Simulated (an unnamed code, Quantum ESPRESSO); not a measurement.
# Mode couplings of AgRh in the L10 ordering in a second program

Wanted: phonons, linewidths and couplings of AgRh in the L10 ordering from a second program. The first relaxation steps of the session are not shown, so no cell shown is the starting entry, unless a step says so.

Method: DFT PBE, scalar-relativistic, plane waves, PAW, in the first sound run; inputs show where later runs differ, in the unnamed code and Quantum ESPRESSO 7.5.

The structure was built from a prototype and need not be the compound's stable phase.

## 1. The cell after earlier relaxation steps

The structure is tetragonal, space group P4/mmm (No. 123). The conventional cell has a = 2.727 Å, b = 2.727 Å, c = 4.260 Å, α = 90.00°, β = 90.00°, γ = 90.00°. Ag has 4 Ag at 2.73 Å and 8 Rh at 2.87 Å nearest. Nearest to Rh lie 4 Rh at 2.73 Å and 8 Ag at 2.87 Å. Farther neighbours are not listed.

## 2. Relaxing tightly for phonons

Phonons are second derivatives about the minimum, so the remaining forces must be small: the thresholds are tightened. Earlier relaxation steps are not shown.

Contents of input.yaml:

```yaml
crystal:
  lattice:
    - [2.7269548895, 0.0, 0.0]
    - [0.0, 2.7269548895, 0.0]
    - [0.0, 0.0, 4.2603379531]
  atoms:
    - { symbol: Ag, position: [0.0, 0.0, 0.0] }
    - { symbol: Rh, position: [0.5, 0.5, 0.5] }
kpoints:
  mp_grid: { grid: [12, 12, 8] }
hamiltonian:
  xc: pbe
scf:
  occupations: { method: methfessel_paxton, width: 0.2 }
output:
  forces: true
  stress: true
  eigenvalues: true
relax:
  adjacent_minimum: "off"
  f_tol: 0.001
  max_steps: 60
  cell: { stress_tol: 0.01 }
```

Started as:

```sh
dft run input.yaml --threads 4 --pin off --max-ram 8192MiB --backend cpu --events-out ev --progress --plain --runs-dir out
```

Numbers of over 12 decimals in the logs are rounded to 6 here.

What it wrote:

```text
[the first part of the log is left out]
  E_hartree    = 1577.618573
  E_xc         = -406.125169
  E_vxc        = -512.593866  (∫ρ·V_xc dr)
  E_paw        = -7489.188648  (= ΣΔE_a)
  E_vpaw       = -682.883803  (= ΣTr[D̂ρ^β])
  E_aug_tail   = 0.001229  (compensation charges beyond the density's cutoff)
  E_ewald      = -5373.099049
  E_smearing   = -0.007670  (= −TS)
  E_closure    = -0.000000  (closes the sum)
  Σ components = -13992.748517   (vs F -13992.748517, Δ=0.00e0)
--- Forces (eV/Å), atoms counted from 1 ---
  atom   1  Ag    -0.00000000    -0.00000000     0.00000000
  atom   2  Rh     0.00000000     0.00000000     0.00000000
  max |Σ_I F_I| component: 4.36e-29 eV/Å
--- Stress (GPa, compression-positive) ---
        0.000087       0.000000       0.000000
        0.000000       0.000087       0.000000
        0.000000       0.000000       0.001153
  P = ⅓ Tr σ = 0.0004 GPa (0.004 kbar)
--- Band table (eV; the first three rows and the last of 140) ---
  k-point 0: bands = ["-73.2707", "-59.2833", "-36.7210", "-36.6664", "-36.6664", "-27.0721", "-27.0721", "-27.0645", "11.1826", "12.5503", "12.6169", "14.7561", "14.7561", "15.1892", "15.6305", "16.3892", "18.7076", "18.7076", "19.0537", "20.1318", "26.4242", "31.7693"]
  k-point 1: bands = ["-73.2707", "-59.2833", "-36.7209", "-36.6663", "-36.6663", "-27.0722", "-27.0722", "-27.0652", "11.3333", "12.5757", "12.6782", "14.7932", "14.7932", "15.1484", "15.6344", "16.2865", "18.6180", "18.6180", "19.0471", "19.4289", "27.3738", "32.0678"]
  k-point 2: bands = ["-73.2707", "-59.2833", "-36.7205", "-36.6663", "-36.6663", "-27.0723", "-27.0723", "-27.0669", "11.7506", "12.6400", "12.8588", "14.8885", "14.8885", "15.0469", "15.6438", "15.9650", "18.1038", "18.4002", "18.4002", "19.0309", "29.4704", "32.9137"]
  k-point 139: bands = ["-73.2450", "-59.2212", "-36.8132", "-36.8132", "-36.6902", "-27.3698", "-27.3698", "-27.0008", "12.6979", "13.6593", "13.6593", "14.4792", "15.0744", "15.7908", "15.7908", "16.4694", "18.0344", "20.1451", "26.2463", "26.2463", "26.5171", "26.5171"]
--- Relaxed structure (5 steps of the walk, 4 accepted, 1 SCFs on fresh bases) ---
  F+E_penalty+E_count = -13992.74851711 eV   max|allowed force component| = 2.238e-29 eV/Å   (the final SCF, on the basis selected at the relaxed cell)
  cell:  # Å, volume = 31.6567 Å³
    - [2.730813, 0, 0.0]
    - [0, 2.730813, 0.0]
    - [0.0, 0.0, 4.245036]
  atoms:
    - { symbol: Ag, position: [0, 0, 0.0] }
    - { symbol: Rh, position: [0.5, 0.5, 0.5] }
```

Wall time 6.5 s (4 threads of Arm Neoverse V2, shared host); peak memory 0.36 GiB; 24 s of CPU time.

Step by step:

| step | energy less that of the first step (eV) | largest force component (eV/Å) | pressure (GPa) | volume (Å³) |
| --- | --- | --- | --- | --- |
| 1 | 0.0000 | 0.0000 | -0.05 | 31.68 |
| 2 | -0.0001 | 0.0000 | 0.08 | 31.64 |
| 3 | -0.0001 | 0.0000 | -0.23 | 31.70 |
| 4 | -0.0001 | 0.0000 | 0.00 | 31.66 |
| 5 | -0.0001 | 0.0000 | 0.00 | 31.66 |
| 6 | -0.0001 | 0.0000 | 0.00 | 31.66 |

The log counts 1 steps on a newly chosen plane-wave basis, not all of them marked here; energy and pressure can jump at such steps. Relaxation step 3 was tried and not accepted.

| conventional cell, symmetrised | before | after | change |
| --- | --- | --- | --- |
| a (Å) | 2.727 | 2.731 | +0.1 % |
| b (Å) | 2.727 | 2.731 | +0.1 % |
| c (Å) | 4.260 | 4.245 | -0.4 % |
| volume (Å³/atom) | 15.84 | 15.83 | -0.1 % |

The relaxed structure:

```xyz
2
Lattice="2.7308 0.0000 0.0000 0.0000 2.7308 0.0000 0.0000 0.0000 4.2450" Properties=species:S:1:pos:R:3 pbc="T T T"
Ag    0.0000    0.0000    0.0000
Rh    1.3654    1.3654    2.1225
```

Numbers from this step:

| Quantity | Value |
| --- | --- |
| pressure | 4.42e-4 GPa |
| volume per atom | 15.83 Å³ |
| metallic on mesh | yes |
| gap on the k-mesh | 0 eV |

The largest force is now zero by symmetry and the largest stress component 0.0012 GPa.

## 3. Ground state with pw.x

ph.x needs a tightly converged ground state on the same k mesh; the cell is that of the step before.

This step: DFT PBE, scalar-relativistic, plane waves, GBRV ultrasoft pseudopotentials (Quantum ESPRESSO 7.5).

Contents of pw.in:

```
&CONTROL
  calculation = 'scf'
  prefix      = 'x'
  outdir      = './tmp'
  pseudo_dir  = './pseudo'
  tprnfor     = .true.
  tstress     = .true.
/
&SYSTEM
  ibrav       = 6
  celldm(1)   = 5.16048798
  celldm(3)   = 1.55449543
  nat         = 2
  ntyp        = 2
  ecutwfc     = 45.0
  ecutrho     = 360.0
  occupations = 'smearing'
  smearing    = 'mp'
  degauss     = 0.01469973
  nbnd        = 27
/
&ELECTRONS
  conv_thr    = 1.0d-11
  mixing_beta = 0.5
/
ATOMIC_SPECIES
 Ag    107.8682  Ag.upf
 Rh    102.9055  Rh.upf
ATOMIC_POSITIONS crystal
 Ag     0.000000000   0.000000000   0.000000000
 Rh     0.500000000   0.500000000   0.500000000
K_POINTS automatic
 8 8 6 0 0 0
```

Started as:

```sh
OMP_NUM_THREADS=1 mpirun -n 4 pw.x -nk 4 -in pw.in > pw.x.log
```

What it wrote:

```text
Program PWSCF v.7.5

     This program is part of the open-source Quantum ESPRESSO suite
     for quantum simulation of materials; please cite
         "P. Giannozzi et al., J. Phys.:Condens. Matter 21 395502 (2009);
         "P. Giannozzi et al., J. Phys.:Condens. Matter 29 465901 (2017);
         "P. Giannozzi et al., J. Chem. Phys. 152 154105 (2020);
     in publications or presentations arising from this work. More details at

     G-vector sticks info
     --------------------
     sticks:   dense  smooth     PW     G-vecs:    dense   smooth      PW
     Sum         761     377    121                24617     8691    1611

     Using Slab Decomposition

     bravais-lattice index     =            6
     lattice parameter (alat)  =       5.1605  a.u.
     unit-cell volume          =     213.6298 (a.u.)^3
     number of atoms/cell      =            2
     number of atomic types    =            2
     number of electrons       =        34.00
     number of Kohn-Sham states=           27
     kinetic-energy cutoff     =      45.0000  Ry
     charge density cutoff     =     360.0000  Ry
     scf convergence threshold =      1.0E-11
     mixing beta               =       0.5000
     number of iterations used =            8  plain     mixing
     Exchange-correlation=  SLA  PW   PBX  PBC
                           (   1   4   3   4   0   0   0)

     celldm(1)=   5.160488  celldm(2)=   0.000000  celldm(3)=   1.554495
     celldm(4)=   0.000000  celldm(5)=   0.000000  celldm(6)=   0.000000

     crystal axes: (cart. coord. in units of alat)
               a(1) = (   1.000000   0.000000   0.000000 )
               a(2) = (   0.000000   1.000000   0.000000 )
               a(3) = (   0.000000   0.000000   1.554495 )

     reciprocal axes: (cart. coord. in units 2 pi/alat)
               b(1) = (  1.000000  0.000000  0.000000 )
               b(2) = (  0.000000  1.000000  0.000000 )
               b(3) = (  0.000000  0.000000  0.643296 )

     PseudoPot. # 1 for Ag read from file:
     ./pseudo/Ag.upf
     Pseudo is Ultrasoft + core correction, Zval = 19.0
     Using radial grid of  887 points,  6 beta functions with:
                l(1) =   0
                l(2) =   0
                l(3) =   1
                l(4) =   1
                l(5) =   2
                l(6) =   2
     Q(r) pseudized with  6 coefficients,  rinner =    1.300   1.300   1.300
                                                       1.300   1.300

     PseudoPot. # 2 for Rh read from file:
     ./pseudo/Rh.upf
     Pseudo is Ultrasoft + core correction, Zval = 15.0
     Using radial grid of  969 points,  7 beta functions with:
                l(1) =   0
                l(2) =   0
                l(3) =   1
                l(4) =   1
                l(5) =   2
                l(6) =   2
                l(7) =   2
     Q(r) pseudized with  8 coefficients,  rinner =    1.200   1.200   1.200
                                                       1.200   1.200

     atomic species   valence    mass     pseudopotential
     Ag               19.00   107.86820     Ag( 1.00)
     Rh               15.00   102.90550     Rh( 1.00)

     16 Sym. Ops., with inversion, found

   Cartesian axes

     site n.     atom                  positions (alat units)
         1        Ag     tau(   1) = (   0.0000000   0.0000000   0.0000000  )
         2        Rh     tau(   2) = (   0.5000000   0.5000000   0.7772477  )

     number of k points=    60  Methfessel-Paxton smearing, width (Ry)=  0.0147
                       cart. coord. in units 2pi/alat
        k(    1) = (   0.0000000   0.0000000   0.0000000), wk =   0.0052083
        k(    2) = (   0.0000000   0.0000000   0.1072159), wk =   0.0104167
        k(    3) = (   0.0000000   0.0000000   0.2144319), wk =   0.0104167
        k(    4) = (   0.0000000   0.0000000  -0.3216478), wk =   0.0052083
        k(    5) = (   0.0000000   0.1250000   0.0000000), wk =   0.0208333
        k(    6) = (   0.0000000   0.1250000   0.1072159), wk =   0.0416667
        k(    7) = (   0.0000000   0.1250000   0.2144319), wk =   0.0416667
        k(    8) = (   0.0000000   0.1250000  -0.3216478), wk =   0.0208333
        k(    9) = (   0.0000000   0.2500000   0.0000000), wk =   0.0208333
        k(   10) = (   0.0000000   0.2500000   0.1072159), wk =   0.0416667
        k(   11) = (   0.0000000   0.2500000   0.2144319), wk =   0.0416667
        k(   12) = (   0.0000000   0.2500000  -0.3216478), wk =   0.0208333
        k(   13) = (   0.0000000   0.3750000   0.0000000), wk =   0.0208333
        k(   14) = (   0.0000000   0.3750000   0.1072159), wk =   0.0416667
        k(   15) = (   0.0000000   0.3750000   0.2144319), wk =   0.0416667
        k(   16) = (   0.0000000   0.3750000  -0.3216478), wk =   0.0208333
[...]
k(   53) = (   0.3750000  -0.5000000   0.0000000), wk =   0.0208333
        k(   54) = (   0.3750000  -0.5000000   0.1072159), wk =   0.0416667
        k(   55) = (   0.3750000  -0.5000000   0.2144319), wk =   0.0416667
        k(   56) = (   0.3750000  -0.5000000  -0.3216478), wk =   0.0208333
        k(   57) = (  -0.5000000  -0.5000000   0.0000000), wk =   0.0052083
        k(   58) = (  -0.5000000  -0.5000000   0.1072159), wk =   0.0104167
        k(   59) = (  -0.5000000  -0.5000000   0.2144319), wk =   0.0104167
        k(   60) = (  -0.5000000  -0.5000000  -0.3216478), wk =   0.0052083

     Dense  grid:    24617 G-vectors     FFT dimensions: (  32,  32,  50)

     Smooth grid:     8691 G-vectors     FFT dimensions: (  24,  24,  36)

     Initial potential from superposition of free atoms

     starting charge      32.9999, renormalised to      34.0000

     negative rho (up, down):  5.679E-02 0.000E+00
     Starting wfcs are   25 randomized atomic wfcs +    2 random wfcs

     Self-consistent Calculation

     iteration #  1     ecut=    45.00 Ry     beta= 0.50
     Davidson diagonalization with overlap
     ethr =  1.00E-02,  avg # of iterations =  4.5

     negative rho (up, down):  5.529E-02 0.000E+00

     total energy              =    -464.14712452 Ry
     estimated scf accuracy    <       4.93165008 Ry

     iteration #  2     ecut=    45.00 Ry     beta= 0.50
     Davidson diagonalization with overlap
     ethr =  1.00E-02,  avg # of iterations =  2.1

     negative rho (up, down):  5.768E-02 0.000E+00

     total energy              =    -465.44723803 Ry
     estimated scf accuracy    <      10.75002625 Ry

     iteration #  3     ecut=    45.00 Ry     beta= 0.50
     Davidson diagonalization with overlap
[...]
k = 0.0000 0.0000 0.2144 (  1105 PWs)   bands (ev):

   -73.6818 -37.1312 -37.0762 -37.0762 -27.5532 -27.5532 -27.4925  11.6850
    12.2928  12.6300  14.5100  14.5682  14.5682  15.1715  15.2619  16.9434
    17.8239  17.8239  18.5650  30.7034  33.4519  33.4519  36.0011  36.1732
    37.6622  37.6622  38.2928

          k = 0.0000 0.0000-0.3216 (  1098 PWs)   bands (ev):

   -73.6818 -37.1307 -37.0762 -37.0762 -27.5533 -27.5533 -27.4937  12.0821
    12.3467  13.1015  14.3878  14.4306  14.6488  14.6488  15.2689  16.3645
    17.6631  17.6631  18.5535  33.4058  34.5447  35.2527  35.2527  35.7094
    35.7094  36.4635  37.9491

          k = 0.0000 0.1250 0.0000 (  1093 PWs)   bands (ev):

   -73.6799 -37.1292 -37.1002 -37.0743 -27.6028 -27.5489 -27.4843  11.1254
    12.2782  12.4804  14.1355  14.4219  14.9266  15.0896  16.1043  17.2040
    18.2510  18.3395  21.1797  25.9989  29.4420  32.1888  35.2719  37.5169
    37.9725  38.6911  40.6867

          k = 0.0000 0.1250 0.1072 (  1101 PWs)   bands (ev):

   -73.6799 -37.1293 -37.1002 -37.0743 -27.6028 -27.5489 -27.4853  11.3685
[...]
38.4267  39.5844  40.0391

          k = 0.0000 0.1250 0.2144 (  1093 PWs)   bands (ev):

[...]
38.2111  38.2300  38.6228

          k = 0.0000 0.1250-0.3216 (  1092 PWs)   bands (ev):

[...]
36.2833  37.3067  38.2670

          k = 0.0000 0.2500 0.0000 (  1103 PWs)   bands (ev):

[...]
38.0323  38.2047  41.8578

          k = 0.0000 0.2500 0.1072 (  1099 PWs)   bands (ev):

[...]
37.7165  39.0167  41.8685

          k = 0.0000 0.2500 0.2144 (  1095 PWs)   bands (ev):

[...]
37.5343  39.5701  40.0442

          k = 0.0000 0.2500-0.3216 (  1090 PWs)   bands (ev):

[...]
37.6971  37.7314  38.1749

          k = 0.0000 0.3750 0.0000 (  1087 PWs)   bands (ev):

[...]
37.4269  38.9920  39.7267

          k = 0.0000 0.3750 0.1072 (  1090 PWs)   bands (ev):

[...]
37.1339  38.1060  41.3738

          k = 0.0000 0.3750 0.2144 (  1089 PWs)   bands (ev):

[...]
37.3723  38.4662  40.3837

          k = 0.0000 0.3750-0.3216 (  1090 PWs)   bands (ev):

[...]
37.8623  38.0480  39.1742

          k = 0.0000-0.5000 0.0000 (  1076 PWs)   bands (ev):

[...]
k = 0.0000-0.5000 0.1072 (  1086 PWs)   bands (ev):

[...]
k = 0.0000-0.5000 0.2144 (  1096 PWs)   bands (ev):

[...]
k = 0.0000-0.5000-0.3216 (  1096 PWs)   bands (ev):

[...]
k = 0.1250 0.1250 0.0000 (  1092 PWs)   bands (ev):

[...]
k = 0.1250 0.1250 0.1072 (  1098 PWs)   bands (ev):

[...]
k = 0.1250 0.1250 0.2144 (  1101 PWs)   bands (ev):

[...]
k = 0.1250 0.1250-0.3216 (  1100 PWs)   bands (ev):

[...]
k = 0.1250 0.2500 0.0000 (  1091 PWs)   bands (ev):

[...]
k = 0.1250 0.2500-0.3216 (  1086 PWs)   bands (ev):

[...]
k = 0.1250 0.3750-0.3216 (  1096 PWs)   bands (ev):

[...]
k = 0.1250-0.5000 0.0000 (  1086 PWs)   bands (ev):

[...]
k = 0.1250-0.5000 0.1072 (  1088 PWs)   bands (ev):

[...]
k = 0.1250-0.5000 0.2144 (  1090 PWs)   bands (ev):

[...]
k = 0.1250-0.5000-0.3216 (  1096 PWs)   bands (ev):

[...]
k = 0.2500 0.2500 0.1072 (  1093 PWs)   bands (ev):

[...]
k = 0.2500 0.2500 0.2144 (  1085 PWs)   bands (ev):

[...]
k = 0.2500 0.2500-0.3216 (  1086 PWs)   bands (ev):

[...]
k = 0.2500 0.3750 0.0000 (  1092 PWs)   bands (ev):

[...]
k = 0.2500 0.3750 0.1072 (  1092 PWs)   bands (ev):

[...]
k = 0.2500 0.3750 0.2144 (  1090 PWs)   bands (ev):

[...]
k = 0.2500 0.3750-0.3216 (  1082 PWs)   bands (ev):

[...]
k = 0.2500-0.5000 0.0000 (  1088 PWs)   bands (ev):

[...]
k = 0.2500-0.5000 0.1072 (  1078 PWs)   bands (ev):

[...]
k = 0.2500-0.5000 0.2144 (  1074 PWs)   bands (ev):

[...]
k = 0.2500-0.5000-0.3216 (  1076 PWs)   bands (ev):

[...]
k = 0.3750 0.3750 0.0000 (  1084 PWs)   bands (ev):

[...]
k = 0.3750 0.3750 0.1072 (  1080 PWs)   bands (ev):

[...]
k = 0.3750 0.3750 0.2144 (  1080 PWs)   bands (ev):

[...]
k = 0.3750 0.3750-0.3216 (  1078 PWs)   bands (ev):

[...]
k = 0.3750-0.5000 0.0000 (  1086 PWs)   bands (ev):

[...]
30.2072  37.8009  37.9705

          k = 0.3750-0.5000 0.1072 (  1078 PWs)   bands (ev):

[...]
31.5613  37.0988  37.3654

          k = 0.3750-0.5000 0.2144 (  1070 PWs)   bands (ev):

[...]
31.5600  37.8513  38.3431

          k = 0.3750-0.5000-0.3216 (  1068 PWs)   bands (ev):

[...]
31.2030  38.9198  39.9777

          k =-0.5000-0.5000 0.0000 (  1080 PWs)   bands (ev):

[...]
30.3211  37.5667  37.5667

          k =-0.5000-0.5000 0.1072 (  1084 PWs)   bands (ev):

[...]
12.6313  12.6313  12.8779  16.0617  16.0816  16.9125  16.9125  18.1351
    19.6790  22.2195  22.2195  27.5386  28.5105  29.3570  29.4322  29.4322
    29.9327  38.1686  38.1693

          k =-0.5000-0.5000 0.2144 (  1064 PWs)   bands (ev):

   -73.6560 -37.2228 -37.2228 -37.1006 -27.8502 -27.8502 -27.4247  12.1856
    12.9968  12.9968  13.4377  15.3448  15.8875  15.8875  16.0818  17.8085
    19.6794  23.9762  23.9762  27.0002  27.8950  27.8950  28.4013  29.3811
    29.6038  39.6527  39.6527

          k =-0.5000-0.5000-0.3216 (  1064 PWs)   bands (ev):

   -73.6560 -37.2226 -37.2226 -37.1008 -27.8504 -27.8504 -27.4251  12.3035
    13.2612  13.2612  14.0234  14.6807  15.3676  15.3676  16.0820  17.6342
    19.6796  25.8539  25.8539  26.0822  26.0822  26.8008  28.3259  29.1884
    29.6732  41.1862  41.1862

     the Fermi energy is    18.1356 ev

!    total energy              =    -466.77340132 Ry
     estimated scf accuracy    <          1.6E-12 Ry
     smearing contrib. (-TS)   =      -0.00010964 Ry
     internal energy E=F+TS    =    -466.77329168 Ry

     The total energy is F=E-TS. E is the sum of the following terms:
     one-electron contribution =    -153.37751353 Ry
     hartree contribution      =      99.47439483 Ry
     xc contribution           =     -58.92506927 Ry
     ewald contribution        =    -353.94510370 Ry

     convergence has been achieved in  13 iterations

     negative rho (up, down):  5.646E-02 0.000E+00

     Forces acting on atoms (cartesian axes, Ry/au):

     atom    1 type  1   force =     0.00000000    0.00000000    0.00000000
     atom    2 type  2   force =     0.00000000    0.00000000    0.00000000

     Total force =     0.000000     Total SCF correction =     0.000000

     Computing stress (Cartesian axis) and pressure

     negative rho (up, down):  5.646E-02 0.000E+00
          total   stress  (Ry/bohr**3)                   (kbar)     P=        0.23
  -0.00000805   0.00000000   0.00000000           -1.18        0.00        0.00
   0.00000000  -0.00000805   0.00000000            0.00       -1.18        0.00
   0.00000000   0.00000000   0.00002079            0.00        0.00        3.06

     Writing all to output data dir ./tmp/x.save/ :
     XML data file, charge density, pseudopotentials, collected wavefunctions

   JOB DONE.
```

This step gave:

```
pressure : 0.02333 GPa
```

With these potentials, mesh and smearing the cell is at 0.023 GPa.

(Part 1 of 3 ends here.)

[Logs are printed without paths, hosts, clocks, repeated set-up lines and the standing remarks that a program may print on its own settings, such as how far it seeks lower states.]

[Hosts, paths, dates, database ids (printed as entryN), source tags and the programs' standing remarks are cut or masked in the printed files.]
